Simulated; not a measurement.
# Stretching the linear La chain, moments started antiparallel, part 3 of 3

Wanted: energy, moment and open channels of the linear La chain, moments started antiparallel from 12 % compression to 30 % stretch.

DFT PBE, plane waves, PAW; relaxation of a chain's period (the session's first sound run).

So far, conductance of the lead as this run defines it (G₀): step 3 (the chain at a fixed length, period over the relaxed period …) 3.62; step 5 (period over the relaxed period 0.96, k-mesh 1×1×15) 4.00; step 6 (period over the relaxed period 1, k-mesh 1×1×14) 4.00; step 7 (period over the relaxed period 1.04, k-mesh 1×1×13) 4.00; step 8 (period over the relaxed period 1.08, k-mesh 1×1×13) 4.00.

**9. At a set period, period over the relaxed period 1.13, k-mesh 1×1×12 (continued)**

Level of this step: DFT PBE, plane waves, PAW; channels and complex bands of a perfect chain.

Open channels of the lead against energy, zero at the Fermi level:

| energy (eV) | spin up | spin down |
| --- | --- | --- |
| -2.00 | 0 | 0 |
| -1.90 | 0 | 0 |
| -1.79 | 0 | 0 |
| -1.69 | 0 | 0 |
| -1.58 | 0 | 0 |
| -1.48 | 0 | 0 |
| -1.37 | 1 | 1 |
| -1.23 | 1 | 1 |
| -1.12 | 1 | 1 |
| -1.02 | 1 | 1 |
| -0.92 | 1 | 1 |
| -0.81 | 1 | 1 |
| -0.70 | 1 | 1 |
| -0.60 | 1 | 1 |
| -0.49 | 1 | 1 |
| -0.39 | 3 | 3 |
| -0.28 | 3 | 3 |
| -0.18 | 4 | 4 |
| -0.07 | 4 | 4 |
| -0.01 | 4 | 4 |
| 0.07 | 4 | 4 |
| 0.17 | 4 | 4 |
| 0.28 | 4 | 4 |
| 0.38 | 5 | 5 |
| 0.48 | 5 | 5 |
| 0.59 | 5 | 5 |
| 0.69 | 6 | 6 |
| 0.80 | 1 | 1 |
| 0.91 | 1 | 1 |
| 1.01 | 3 | 3 |
| 1.11 | 3 | 3 |
| 1.22 | 5 | 5 |
| 1.36 | 6 | 6 |
| 1.47 | 6 | 6 |
| 1.57 | 6 | 6 |
| 1.68 | 6 | 6 |
| 1.78 | 4 | 4 |
| 1.89 | 3 | 3 |
| 1.99 | 3 | 3 |

At the computed energy nearest the Fermi level there are 4 spin-up and 4 spin-down channels, and the thermal average gives 4.00 G₀. The change of length costs 0.405 eV a cell and leaves no moment.

**10. The chain at a fixed length, period over the relaxed period 1.2, k-mesh 1×1×12**

The period is set to 1.2 times the relaxed one: longer bonds narrow the bands.

The cell differs from the one that the last finished run ended in (c 6.698 → 7.113 Å).

input.yaml

```yaml
crystal:
  lattice:
    - [7.5, 0.0, 0.0]
    - [0.0, 7.5, 0.0]
    - [0.0, 0.0, 7.1133080253]
  atoms:
    - { symbol: La, position: [0.5, 0.5, 0.0], spin: 1.0 }
    - { symbol: La, position: [0.5, 0.5, 0.5], spin: -1.0 }
magnetization:
  spin_polarized: true
kpoints:
  mp_grid: { grid: [1, 1, 12] }
scf:
  occupations: { method: fermi_dirac, width: 0.05 }
hamiltonian:
  xc: pbe
output:
  transmission:
    e_range: [-2, 2]
    de: 0.035
    kmesh: [1, 1]
    reduced_basis: true
    leads: [[0, 0]]
  stress: true
```

Command:

```console
$ dft run input.yaml --threads 4 --pin off --max-ram 8192MiB --backend cpu --events-out ev --progress --plain --runs-dir out
```

Numbers of over 12 decimals in the logs are rounded to 6 here.

What it wrote:

```text
[...]
Crystal: 2 atoms, lattice volume = 400.124 Å³
Basis set: ecut = 420 eV, 7855 PW (Γ)
Bands: 16, of which v1, the nominal top of the filled ones, is band 11 counted from 1 (10 counted from 0)
Symmetry: 16 space group operations
[...]
k-points: 7 of 12
[...]
Starting moments: Σ|m| = 2 μB on 2 of 2 sites
[...]
--- Transmission ---
  basis      : 497 plane waves across, 9 finite elements along
  points     : 1, standing for a mesh of 1 x 1
[...]
crystal 0  : La2, at the sites [0, 0], period 7.1133 Å: whole cells are its period
[...]
filled         : 4.4 meV over the level at which it is neutral
    channels       : 4.000000e0 up, 4.000000e0 down
[...]
[key lines of the parts left out:]
SCF converged after 14 iterations
Magnetization: 0.0000 μB (11.0000 up, 11.0000 down)
Free energy (F): -12495.234805 eV
Fermi energy:    -0.184211 eV
P = ⅓ Tr σ = -1.2799 GPa (-12.799 kbar)
```

Wall time 51 s (4 threads of Arm Neoverse V2, shared host); peak memory 0.74 GiB; 3.1 min of CPU time.

At the computed energy nearest the Fermi level there are 4 spin-up and 4 spin-down channels, and the thermal average gives 4.00 G₀. The change of length costs 0.790 eV a cell and leaves no moment.

**11. At a set period, period over the relaxed period 1.3, k-mesh 1×1×11**

The period is set to 1.3 times the relaxed one: longer bonds narrow the bands.

The cell differs from the one that the last finished run ended in (c 7.113 → 7.706 Å).

input.yaml, as its differences from that of step 10:

```diff
@@ -4,3 +4,3 @@
     - [0.0, 7.5, 0.0]
-    - [0.0, 0.0, 7.1133080253]
+    - [0.0, 0.0, 7.7060836941]
   atoms:
@@ -11,3 +11,3 @@
 kpoints:
-  mp_grid: { grid: [1, 1, 12] }
+  mp_grid: { grid: [1, 1, 11] }
 scf:
```

What it wrote:

```text
[...]
Crystal: 2 atoms, lattice volume = 433.467 Å³
Basis set: ecut = 420 eV, 8465 PW (Γ)
Bands: 16, of which v1, the nominal top of the filled ones, is band 11 counted from 1 (10 counted from 0)
Symmetry: 16 space group operations
[...]
k-points: 6 of 11
[...]
Starting moments: Σ|m| = 2 μB on 2 of 2 sites
[...]
--- Transmission ---
  basis      : 497 plane waves across, 10 finite elements along
  points     : 1, standing for a mesh of 1 x 1
[...]
crystal 0  : La2, at the sites [0, 0], period 7.7061 Å: whole cells are its period
[...]
filled         : 3.6 meV under the level at which it is neutral
    channels       : 4.000000e0 up, 4.000000e0 down
[...]
[key lines of the parts left out:]
SCF converged after 17 iterations
Magnetization: 0.0000 μB (11.0000 up, 11.0000 down)
Free energy (F): -12494.668880 eV
Fermi energy:    -0.320911 eV
P = ⅓ Tr σ = -1.2560 GPa (-12.560 kbar)
```

The job ended after 60 s (4 threads; peak memory 0.76 GiB).

Table of open channels of the lead by energy, zero at the Fermi level:

| energy (eV) | spin up | spin down |
| --- | --- | --- |
| -1.615 | 0 | 0 |
| -1.405 | 1 | 1 |
| -1.195 | 1 | 1 |
| -0.985 | 1 | 1 |
| -0.810 | 1 | 1 |
| -0.600 | 1 | 1 |
| -0.390 | 1 | 1 |
| -0.215 | 1 | 1 |
| -0.005 | 4 | 4 |
| 0.205 | 4 | 4 |
| 0.415 | 2 | 2 |
| 0.590 | 3 | 3 |
| 0.800 | 6 | 6 |
| 1.010 | 5 | 5 |
| 1.185 | 3 | 3 |
| 1.395 | 3 | 3 |
| 1.605 | 3 | 3 |
| 1.815 | 2 | 2 |

At the computed energy nearest the Fermi level there are 4 spin-up and 4 spin-down channels, and the thermal average gives 3.99 G₀. The change of length costs 1.383 eV a cell and leaves no moment.

Between step 3 and this run (period over the relaxed period 1.3 and k-mesh 1×1×11) the value for the conductance of the lead as this run defines it moves from 3.62 G₀ to 3.99 G₀ (+10 %).

**12. Side by side**

Times are for 4 threads of Arm Neoverse V2, shared host. Results by setting:

| no. | period over the relaxed period | conductance of the lead as this run defines it (G₀) | energy at zero smearing less the lowest (eV) | time | memory (GiB) |
| --- | --- | --- | --- | --- | --- |
| 1 | 0.88 | 3.618 | 0.6985 | 51 s | 0.77 |
| 2 | 0.92 | 4.015 | 0.2683 | 51 s | 0.74 |
| 3 | 0.96 | 4.000 | 0.04587 | 43 s | 0.71 |
| 4 | 1 | 4.000 | 0 | 44 s | 0.7 |
| 5 | 1.04 | 4.000 | 0.05728 | 43 s | 0.7 |
| 6 | 1.08 | 3.999 | 0.1809 | 43 s | 0.69 |
| 7 | 1.13 | 4.000 | 0.4051 | 57 s | 0.76 |
| 8 | 1.2 | 4.000 | 0.7896 | 51 s | 0.74 |
| 9 | 1.3 | 3.994 | 1.383 | 60 s | 0.76 |

**13. Outcome**

```yaml
relaxed_cell_length: 5.928 Å
conductance_at_period_x_0p88: 3.62 G₀
conductance_at_period_x_1p0: 4.00 G₀
conductance_at_period_x_1p13: 4.00 G₀
conductance_at_period_x_1p3: 3.99 G₀
absolute_moment_at_period_x_0p88: 0 μB
absolute_moment_at_period_x_1p0: 0 μB
absolute_moment_at_period_x_1p3: 0 μB
```

**Reading.** No moment survives at any length. At the relaxed period it is a straight line with bonds of 2.96 Å, as the straight start enforces by symmetry. Transport is coherent and elastic here: the atoms are frozen, so scattering by vibrations plays no part. Spin-orbit coupling is left out, which matters for the bands of heavy atoms. Conductances of a perfect chain off the multiples of half a G0 come from band edges within the thermal window; the square box also splits pairs of bands that an isolated chain keeps degenerate, which moves such edges.

[Logs are printed without paths, hosts, clocks, repeated set-up lines and the standing remarks that a program may print on its own settings, such as how far it seeks lower states.]

[Hosts, paths, dates, database ids (printed as entryN), source tags and the programs' standing remarks are cut or masked in the printed files.]
